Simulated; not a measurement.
# Gaps and forces of random alloy of the tetragonal HfO2 with Si on Hf sites line, x = 0.1875 (96 atoms) up the ladder of functionals, part 2 of 3

Wanted: a ladder of functionals for random alloy of the tetragonal HfO2 with Si on Hf sites line, x = 0.1875 (96 atoms) at one geometry.

Kohn-Sham DFT, PBE, PAW (set soft_2), plane waves.

The cell: 26 Hf, 64 O and 6 Si. The host structure and its lattice constant were typed by rule, without a check against the phase diagram. The Brillouin zone is sampled at Γ only, in a cell whose shortest periodic width is 10 Å. Spin–orbit coupling is left out.

So far. Step 2 (Plane-wave single point): The r.m.s. force component of 0.97 eV/Å and the pressure of 2.5 GPa set the scale for the differences below.

### Step 3. Functional HSE06

HSE06 mixes in a quarter of exact exchange at short range, which counters self-interaction, at a higher cost.

This step: Kohn-Sham DFT, HSE06, PAW (set soft_2), plane waves.

Input file input.yaml:

```yaml
crystal:
  lattice:
    - [10.02043, 0.0, 0.0]
    - [0.0, 10.02043, 0.0]
    - [0.0, 0.0, 10.32235]
  atoms:
    [... the 96 atom lines of step 2 ...]
kpoints:
  mp_grid: { grid: [1, 1, 1] }
hamiltonian:
  xc: hse06
scf:
  occupations: { method: fixed }
output:
  forces: true
  stress: true
  populations: true
  dos:
    method: { smearing: { sigma: 0.08 } }
    de: 0.1
    projected: { site_lists: { Hf: [Hf], O: [O], Si: [Si] } }
  eigenvalues: true
```

On the command line:

```sh
dft run input.yaml --threads 4 --pin off --max-ram 8192MiB --backend cpu --events-out ev --progress --plain --runs-dir out
```

Numbers of over 12 decimals in the logs are rounded to 6 here.

Output:

```text
Warning: output.stress: scf.convergence.dr2_threshold = 1e-7 eV (the SCF's general default) is looser than the 1.6e-9 eV advised for a printed stress (1e-10 eV for each atom of the cell: 96, of which 16 are counted). What an SCF threshold leaves in a stress goes as its square root, and in the free energy as the threshold itself, and one threshold admits the most on a small cell: [...]
Warning: output.stress: scf.exx.energy_threshold = 1e-6 eV is looser than the 1.6e-7 eV advised for a stress under a hybrid functional (1e-8 eV for each atom of the cell: 96, of which 16 are counted). Every SCF of the exchange loop can meet its threshold on dr2 while the loop round them stops early: [...]
exact exchange: scf.exx.singularity resolves to wigner_seitz, which cuts the screened interaction at the faces of the exchange supercell's Wigner-Seitz cell, so that each pair interacts once, at the shortest of its separations (the periodic images that this leaves out come, [...]
[...]
davidson cushion auto → on  (no smearing: the cushion is to keep the highest requested band from converging to the state above it; pin scf.eigensolver.cushion to override)
Crystal: 96 atoms, lattice volume = 1036.457 Å³
Basis set: ecut = 420 eV, 20231 PW (Γ), exchange–correlation on 144×144×144 points (8 copies of the dense FFT grid, shifted against one another)
Bands: 651, of which v1, the nominal top of the filled ones, is band 542 counted from 1 (541 counted from 0)
Symmetry: 1 space group operations
[...]
k-points: 1
[...]
SCF iter   1: F=—  HF=-449013.324546 eV  |F-HF|=—  |Δ(HF+E_count)|=         —  Δρ=4.97e-3  dr2=2.78e-1  ethr=1.77e-3  ⟨swp⟩=7.0  Hψ=2729  notcnv=0
[...]
SCF iter   4: F=—  HF=-449013.303018 eV  |F-HF|=—  |Δ(HF+E_count)|=   4.03e-3  Δρ=7.84e-4  dr2=6.20e-3  ethr=1.12e-6  ⟨swp⟩=3.0  Hψ=1664  notcnv=0
SCF iter   5: F=-449013.302671 eV  HF=-449013.302889 eV  |F-HF|=2.17e-4  |Δ(HF+E_count)|=   1.30e-4  Δρ=2.38e-4  dr2=5.06e-4  ethr=5.72e-7  ⟨swp⟩=3.0  Hψ=1599  notcnv=0
SCF 1 stopped early in 5 iterations: F = -449013.302671 eV  dr2 = 5.06e-4
[...]
Exchange kernel: α = 0.2500, screened, ω = 0.2079 Å⁻¹, Wigner–Seitz truncation, v(0) = 911.4229 eV·Å³, q-mesh 1×1×1, nearest image of the exchange supercell L = 10.02 Å, pair-density grid 48×48×54, without the augmentation charges, whose exchange is taken in its separable form (sized by the pseudopotential files, [...]
Frozen-core exchange: fock
SCF iter   1: F=—  HF=-449016.901081 eV  |F-HF|=—  |Δ(HF+E_count)|=         —  Δρ=1.13e-2  dr2=1.47e0  ethr=4.67e-7  ⟨swp⟩=8.0  Hψ=3775  notcnv=0
[...]
SCF iter   7: F=—  HF=-449015.862709 eV  |F-HF|=—  |Δ(HF+E_count)|=   7.56e-3  Δρ=2.70e-4  dr2=7.68e-4  ethr=2.67e-8  ⟨swp⟩=4.0  Hψ=2470  notcnv=0
SCF iter   8: F=-449015.862455 eV  HF=-449015.862471 eV  |F-HF|=1.56e-5  |Δ(HF+E_count)|=   2.38e-4  Δρ=4.30e-5  dr2=3.05e-5  ethr=2.67e-8  ⟨swp⟩=3.0  Hψ=1778  notcnv=0
SCF 2 stopped early in 8 iterations: F = -449015.862455 eV  dr2 = 3.05e-5
  Residual-converged pass: ⟨swp⟩=4.0  Hψ=1896  notcnv=0  max |occ|·‖R‖ = 6.4e-6 eV (tolerance 6.7e-6 eV)  dr2=3.04e-5  dr2_onsite=2.25e-6  max |Δocc| = 0.0e0
[...]
hybrid outer 1: dexx = +5.964e-1 eV, tail = 1.33e-2 eV
[...]
Frozen-core exchange: fock
SCF iter   1: F=—  HF=-449015.836520 eV  |F-HF|=—  |Δ(HF+E_count)|=         —  Δρ=1.22e-4  dr2=9.66e-5  ethr=6.14e-6  ⟨swp⟩=2.0  Hψ=1433  notcnv=0
[...]
SCF iter   5: F=-449015.836633 eV  HF=-449015.836634 eV  |F-HF|=3.60e-8  |Δ(HF+E_count)|=   2.09e-7  Δρ=4.79e-6  dr2=1.29e-7  ethr=1.29e-10  ⟨swp⟩=3.0  Hψ=1864  notcnv=0
SCF 3 stopped early in 5 iterations: F = -449015.836633 eV  dr2 = 1.29e-7
[...]
hybrid outer 2: dexx = +5.915e-5 eV, tail = 1.62e-6 eV, Δε = 9.25e-3 eV (about 2.51e-4 eV left of the loop's levels), ΔF = 1.01e-2 eV/Å (tail 1.84e-3)
[...]
Frozen-core exchange: fock
SCF iter   1: F=—  HF=-449015.836627 eV  |F-HF|=—  |Δ(HF+E_count)|=         —  Δρ=5.31e-6  dr2=2.70e-7  ethr=7.45e-10  ⟨swp⟩=8.0  Hψ=1616  notcnv=0
[...]
SCF iter   3: F=-449015.836627 eV  HF=-449015.836627 eV  |F-HF|=1.16e-9  |Δ(HF+E_count)|=   1.05e-9  Δρ=5.11e-7  dr2=7.78e-9  ethr=1.60e-11 (applied; sched 1.00e-12)  ⟨swp⟩=2.0  Hψ=1433  notcnv=0
SCF 4 converged in 3 iterations: F = -449015.836627 eV  dr2 = 7.78e-9
[...]
hybrid SCF converged: 3 outer / 16 inner (+5 warm-up), last move |dexx| = 3.86e-8 eV, tail = 1.86e-8 eV
Stability not checked: this state was not tested for a lower state beside it, because the functional holds exact exchange (a hybrid, or Hartree-Fock), whose exchange loop this test does not read (fock_operator; see scf.lower_state_search)
Free energy (F): -449015.836627 eV
Frozen-core exchange: fock
[...]
Internal energy: -449015.836627 eV  (E = F + TS)
E sigma→0 (E₀):  -449015.836627 eV
Fermi energy:    12.724687 eV
[...]
Σ components = -449015.836627   (vs F -449015.836627, Δ=0.00e0)
--- Forces (eV/Å), atoms counted from 1 ---
  atom   1  Hf    -0.04019275     0.03020144     0.22199085
  atom   2  Hf    -0.15197495    -0.66344782     1.19747033
  atom   3  O     -2.60132292     2.77574262     0.77611668
  atom   4  O     -0.49260130    -0.54648947     0.37123747
[...]
atom  96  O      0.07241311     0.32617690     0.48549831
  max |Σ_I F_I| component: 1.36e-4 eV/Å
--- Stress (GPa, compression-positive) ---
       -5.186805       0.151197       0.125999
        0.151197      -5.276485       0.211964
        0.125999       0.211964      -3.206706
  P = ⅓ Tr σ = -4.5567 GPa (-45.567 kbar)
--- Band table (eV) ---
[...]
--- Löwdin populations: 96 sites ---
  site symbol       q [e]
     0     Hf     24.4180
     1     Hf     24.4296
     2      O      6.6930
[...]
95      O      6.7114
  spilling = 0.003376 (of n_electrons = 1084.000000)
```

Run time: 13 min. Hardware: 4 threads of Arm Neoverse V1, shared host; peak memory 5 GiB; 49 min of CPU time.

The program notes that the exchange threshold is loose for the stress and the SCF threshold is loose for the stress.

Forces differ from the reference by 117 meV/Å r.m.s., 12 % of their size; the pressure by -7.0 GPa and the gap by +1.5 eV. It took 13 min and 21 cycles; the reference's time can't be set against it, since the two runs asked for unlike analyses.

Read from the output:

| Quantity | Value |
| --- | --- |
| free energy | -449015.8366 eV |
| free energy per atom | -4677.2483 eV/atom |
| SCF cycles | 21 |
| pressure | -4.557 GPa |
| r.m.s. force component | 1.082 eV/Å |
| longest force | 4.012 eV/Å |
| Fermi energy | 12.72 eV |
| gap (highest filled to lowest empty level) | 3.901 eV |
| spilling of the projection | 0.003376 |

Length of the force by element:

```
element  coordination  atoms  mean length of the force (eV/Å)  spread  least   most
     Hf           all     26                            0.906   0.386  0.176   1.54
      O           all     64                             1.65    1.46  0.140   4.01
     Si           all      6                            0.596   0.165  0.338  0.805
```

Löwdin charges by element (they lack the spilled electrons, 0.038 e an atom on average):

```csv
element,coordination,atoms,mean charge (e),spread,least,most
Hf,all,26,1.57,0.0086,1.55,1.59
O,all,64,-0.720,0.0108,-0.745,-0.693
Si,all,6,1.49,0.0065,1.48,1.50
```

States in the cell by windows of 1 eV, zero at the Fermi level; the larger projections on atomic orbitals stand beside the total:

| from (eV) | to (eV) | total | O p | Hf d | O s | Hf f |
| --- | --- | --- | --- | --- | --- | --- |
| -18 | -17 | 61.1 | 0.2 | 5.8 | 51.3 | 0.7 |
| -17 | -14 | 0.0 | 0.0 | 0.0 | 0.0 | 0.0 |
| -14 | -13 | 2.0 | 0.0 | 0.0 | 0.0 | 2.0 |
| -13 | -12 | 362.0 | 0.9 | 0.2 | 0.7 | 360.0 |
| -12 | -8 | 0.0 | 0.0 | 0.0 | 0.0 | 0.0 |
| -8 | -7 | 8.0 | 4.3 | 0.6 | 0.3 | 0.0 |
| -7 | -6 | 4.0 | 2.2 | 0.2 | 0.2 | 0.0 |
| -6 | -5 | 36.1 | 25.3 | 6.5 | 0.3 | 0.1 |
| -5 | -4 | 61.2 | 45.5 | 11.6 | 0.5 | 0.1 |
| -4 | -3 | 63.2 | 50.1 | 7.5 | 1.1 | 0.2 |
| -3 | -2 | 73.1 | 62.1 | 6.6 | 1.0 | 0.2 |
| -2 | -1 | 55.5 | 49.5 | 3.3 | 0.7 | 0.2 |
| -1 | 0 | 79.4 | 73.1 | 4.0 | 0.3 | 0.2 |
| 0 | 1 | 3.5 | 3.3 | 0.1 | 0.0 | 0.0 |
| 1 | 3 | 0.0 | 0.0 | 0.0 | 0.0 | 0.0 |
| 3 | 4 | 2.9 | 0.9 | 0.4 | 0.2 | 0.0 |
| 4 | 5 | 9.0 | 3.2 | 1.3 | 0.4 | 0.0 |

The curve was stored every 0.10 eV, coarse against its broadening of 0.08 eV, so these counts are rough.

With fixed occupations the program's Fermi level is the highest filled level; weight inside the gap is the broadening of levels at its edges.

Between -26 and -18 eV lie 67 more states.

The stored curve holds about 876 of the 1084 electrons; the rest, give or take the few that broadening carries across the Fermi level, lie in deeper levels below its range.

The levels nearest the highest filled one (over half full), pooled over k-points and spins:

```csv
level less the highest filled one (eV),occupation
-0.152,2
-0.118,2
-0.0927,2
-0.0551,2
-0.0336,2
0,2
3.90,0
3.96,0
4.15,0
4.27,0
4.74,0
4.88,0
```

### Step 4. Functional r2SCAN (500 eV)

The meta-GGA r2SCAN uses the kinetic energy density as well as the density and its gradient. Besides, the cutoff goes from 420 to 500 eV.

This step: Kohn-Sham DFT, r2SCAN, PAW (set soft_2), plane waves.

Changes to input.yaml since step 3:

```diff
@@ -10,3 +10,3 @@
 hamiltonian:
-  xc: hse06
+  xc: r2scan
 scf:
```

Output:

```text
[...]
Crystal: 96 atoms, lattice volume = 1036.457 Å³
Basis set: ecut = 500 eV, 26293 PW (Γ), exchange–correlation on 300×300×320 points (64 copies of the dense FFT grid, shifted against one another)
Bands: 651, of which v1, the nominal top of the filled ones, is band 542 counted from 1 (541 counted from 0)
Symmetry: 1 space group operations
[...]
k-points: 1
[...]
SCF iter   1: F=—  HF=-449428.779055 eV  |F-HF|=—  |Δ(HF+E_count)|=         —  Δρ=1.18e-2  dr2=1.51e0  dr2_τ=6.26e0  ethr=1.77e-3  ⟨swp⟩=5.0  Hψ=1854  notcnv=0  defer=107
[...]
SCF iter   9: F=—  HF=-449430.537484 eV  |F-HF|=—  |Δ(HF+E_count)|=   3.17e-7  Δρ=4.86e-6  dr2=2.07e-7  dr2_τ=3.38e-8  ethr=1.81e-10  ⟨swp⟩=2.0  Hψ=1090  notcnv=0  defer=103
SCF iter  10: F=-449430.537484 eV  HF=-449430.537484 eV  |F-HF|=2.90e-8  |Δ(HF+E_count)|=   1.16e-8  Δρ=1.88e-6  dr2=3.33e-8  dr2_τ=4.42e-9  ethr=9.23e-12  ⟨swp⟩=12.0  Hψ=3187  notcnv=0
SCF 1 converged in 10 iterations: F = -449430.537484 eV  dr2 = 3.33e-8
[...]
SCF converged after 10 iterations
Free energy (F): -449430.537484 eV
[...]
Internal energy: -449430.537484 eV  (E = F + TS)
E sigma→0 (E₀):  -449430.537484 eV
Fermi energy:    13.435534 eV
[...]
Σ components = -449430.537484   (vs F -449430.537484, Δ=0.00e0)
--- Forces (eV/Å), atoms counted from 1 ---
  atom   1  Hf    -0.06531613     0.02243849     0.22092677
  atom   2  Hf    -0.14036427    -0.63804210     1.17153609
  atom   3  O     -2.46280662     2.63138750     0.78802969
  atom   4  O     -0.47237394    -0.55503510     0.43211964
[...]
atom  96  O      0.08327425     0.31899317     0.42736823
  max |Σ_I F_I| component: 1.32e-5 eV/Å
--- Stress (GPa, compression-positive) ---
       -4.457404       0.147137       0.136781
        0.147137      -4.540300       0.212054
        0.136780       0.212053      -2.287243
  P = ⅓ Tr σ = -3.7616 GPa (-37.616 kbar)
--- Band table (eV) ---
[...]
--- Löwdin populations: 96 sites ---
  site symbol       q [e]
     0     Hf     24.4701
     1     Hf     24.4800
     2      O      6.6786
[...]
95      O      6.6908
  spilling = 0.003162 (of n_electrons = 1084.000000)
```

Elapsed: 84 s, on 4 threads; peak memory 3.6 GiB; 5.3 min of CPU time.

Forces differ from the reference by 77 meV/Å r.m.s., 8.0 % of their size; the pressure by -6.2 GPa and the gap by +0.54 eV. It took 84 s and 10 cycles; the reference's time can't be set against it, since the two runs asked for unlike analyses.

### Step 5. Functional LDA

LDA has no gradient correction and tends to overbind.

This step: Kohn-Sham DFT, LDA, PAW (set soft_2), plane waves.

Changes to input.yaml since step 4:

```diff
@@ -10,3 +10,3 @@
 hamiltonian:
-  xc: r2scan
+  xc: lda
 scf:
```

Output:

```text
[...]
Crystal: 96 atoms, lattice volume = 1036.457 Å³
Basis set: ecut = 420 eV, 20231 PW (Γ)
Bands: 651, of which v1, the nominal top of the filled ones, is band 542 counted from 1 (541 counted from 0)
Symmetry: 1 space group operations
[...]
k-points: 1
[...]
SCF iter   1: F=—  HF=-441726.762320 eV  |F-HF|=—  |Δ(HF+E_count)|=         —  Δρ=2.06e-2  dr2=4.12e0  ethr=1.77e-3  ⟨swp⟩=5.0  Hψ=2053  notcnv=0  defer=107
[...]
SCF iter   9: F=—  HF=-441725.716756 eV  |F-HF|=—  |Δ(HF+E_count)|=   2.76e-7  Δρ=8.65e-6  dr2=6.84e-7  ethr=2.61e-10  ⟨swp⟩=2.0  Hψ=1067  notcnv=0  defer=103
SCF iter  10: F=-441725.716756 eV  HF=-441725.716756 eV  |F-HF|=2.68e-8  |Δ(HF+E_count)|=   4.06e-8  Δρ=2.50e-6  dr2=6.67e-8  ethr=9.23e-12  ⟨swp⟩=11.0  Hψ=3654  notcnv=0
SCF 1 converged in 10 iterations: F = -441725.716756 eV  dr2 = 6.67e-8
[...]
SCF converged after 10 iterations
Free energy (F): -441725.716756 eV
[...]
Internal energy: -441725.716756 eV  (E = F + TS)
E sigma→0 (E₀):  -441725.716756 eV
Fermi energy:    13.418279 eV
[...]
Σ components = -441725.716756   (vs F -441725.716756, Δ=0.00e0)
--- Forces (eV/Å), atoms counted from 1 ---
  atom   1  Hf    -0.03140206     0.01451489     0.19427513
  atom   2  Hf    -0.15427015    -0.60231697     1.08856954
  atom   3  O     -2.14800750     2.29570917     0.74468147
  atom   4  O     -0.39171923    -0.54174083     0.47531858
[...]
atom  96  O      0.08704274     0.30247133     0.35042017
  max |Σ_I F_I| component: 7.90e-5 eV/Å
--- Stress (GPa, compression-positive) ---
      -12.060547       0.112060       0.131013
        0.112060     -12.138831       0.195970
        0.131013       0.195970      -9.853084
  P = ⅓ Tr σ = -11.3508 GPa (-113.508 kbar)
--- Band table (eV) ---
[...]
--- Löwdin populations: 96 sites ---
  site symbol       q [e]
     0     Hf     24.6263
     1     Hf     24.6332
     2      O      6.6119
[...]
95      O      6.6161
  spilling = 0.003125 (of n_electrons = 1084.000000)
```

The job ended after 45 s (4 threads; peak memory 1.9 GiB).

Forces differ from the reference by 97 meV/Å r.m.s., 9.9 % of their size; the pressure by -14 GPa and the gap by -0.085 eV.

### Step 6. Functional PBEsol

PBEsol restores the gradient expansion of exchange for slowly varying densities and usually gives shorter bonds in solids than PBE.

This step: Kohn-Sham DFT, PBEsol, PAW (set soft_2), plane waves.

Changes to input.yaml since step 5:

```diff
@@ -10,3 +10,3 @@
 hamiltonian:
-  xc: lda
+  xc: pbesol
 scf:
```

Output:

```text
[...]
Crystal: 96 atoms, lattice volume = 1036.457 Å³
Basis set: ecut = 420 eV, 20231 PW (Γ), exchange–correlation on 144×144×144 points (8 copies of the dense FFT grid, shifted against one another)
Bands: 651, of which v1, the nominal top of the filled ones, is band 542 counted from 1 (541 counted from 0)
Symmetry: 1 space group operations
[...]
k-points: 1
[...]
SCF iter   1: F=—  HF=-445305.478004 eV  |F-HF|=—  |Δ(HF+E_count)|=         —  Δρ=1.89e-2  dr2=3.12e0  ethr=1.77e-3  ⟨swp⟩=5.0  Hψ=1825  notcnv=0  defer=107
[...]
SCF iter  11: F=—  HF=-445304.685639 eV  |F-HF|=—  |Δ(HF+E_count)|=   9.68e-8  Δρ=3.62e-6  dr2=1.13e-7  ethr=9.23e-12  ⟨swp⟩=12.0  Hψ=3481  notcnv=0
SCF iter  12: F=-445304.685639 eV  HF=-445304.685639 eV  |F-HF|=5.24e-10  |Δ(HF+E_count)|=   1.65e-8  Δρ=5.74e-7  dr2=3.50e-9  ethr=9.23e-12  ⟨swp⟩=2.0  Hψ=2054  notcnv=0
SCF 1 converged in 12 iterations: F = -445304.685639 eV  dr2 = 3.50e-9
[...]
SCF converged after 12 iterations
Free energy (F): -445304.685639 eV
[...]
Internal energy: -445304.685639 eV  (E = F + TS)
E sigma→0 (E₀):  -445304.685639 eV
Fermi energy:    13.664920 eV
[...]
Σ components = -445304.685639   (vs F -445304.685639, Δ=0.00e0)
--- Forces (eV/Å), atoms counted from 1 ---
  atom   1  Hf    -0.04531202     0.02104659     0.21252958
  atom   2  Hf    -0.13542023    -0.62248760     1.11768970
  atom   3  O     -2.24524129     2.39553201     0.63975135
  atom   4  O     -0.44853914    -0.52460760     0.37381464
[...]
atom  96  O      0.09808764     0.30208532     0.42090839
  max |Σ_I F_I| component: 5.98e-6 eV/Å
--- Stress (GPa, compression-positive) ---
       -5.756030       0.136328       0.155885
        0.136328      -5.834850       0.210135
        0.155885       0.210135      -3.761918
  P = ⅓ Tr σ = -5.1176 GPa (-51.176 kbar)
--- Band table (eV) ---
[...]
--- Löwdin populations: 96 sites ---
  site symbol       q [e]
     0     Hf     24.6007
     1     Hf     24.6085
     2      O      6.6202
[...]
95      O      6.6277
  spilling = 0.003143 (of n_electrons = 1084.000000)
```

The job ended after 47 s (4 threads; peak memory 2 GiB; 3 min of CPU time).

Forces differ from the reference by 49 meV/Å r.m.s., 5.0 % of their size; the pressure by -7.6 GPa and the gap by -0.027 eV.

### Step 7. The ladder side by side

Differences are against the plane-wave reference (Kohn-Sham DFT, PBE, PAW (set soft_2), plane waves), whose r.m.s. force component is 0.973 eV/Å. Times are for 4 threads of Arm Neoverse V1, shared host. The reference's time includes grids, which some other runs skip.

```csv
run,"Δ force, r.m.s. (meV/Å)",share of r.m.s. force (%),Δ pressure (GPa),Δ gap (eV),cycles,time,host memory (GiB)
reference,-,-,-,-,10,52 s,1.9
functional HSE06,117,12.0,-7.02,1.46,21,13 min,5.0
functional r2SCAN (500 eV),77.4,7.95,-6.23,0.537,10,84 s,3.6
functional LDA,96.6,9.93,-13.8,-0.0849,10,45 s,1.9
functional PBEsol,48.7,5.01,-7.58,-0.0274,12,47 s,2.0
```

(Continued in part 3 of 3.)

[Logs are printed without paths, hosts, clocks, repeated set-up lines and the standing remarks that a program may print on its own settings, such as how far it seeks lower states.]

[Hosts, paths, dates, database ids (printed as entryN), source tags and the programs' standing remarks are cut or masked in the printed files.]
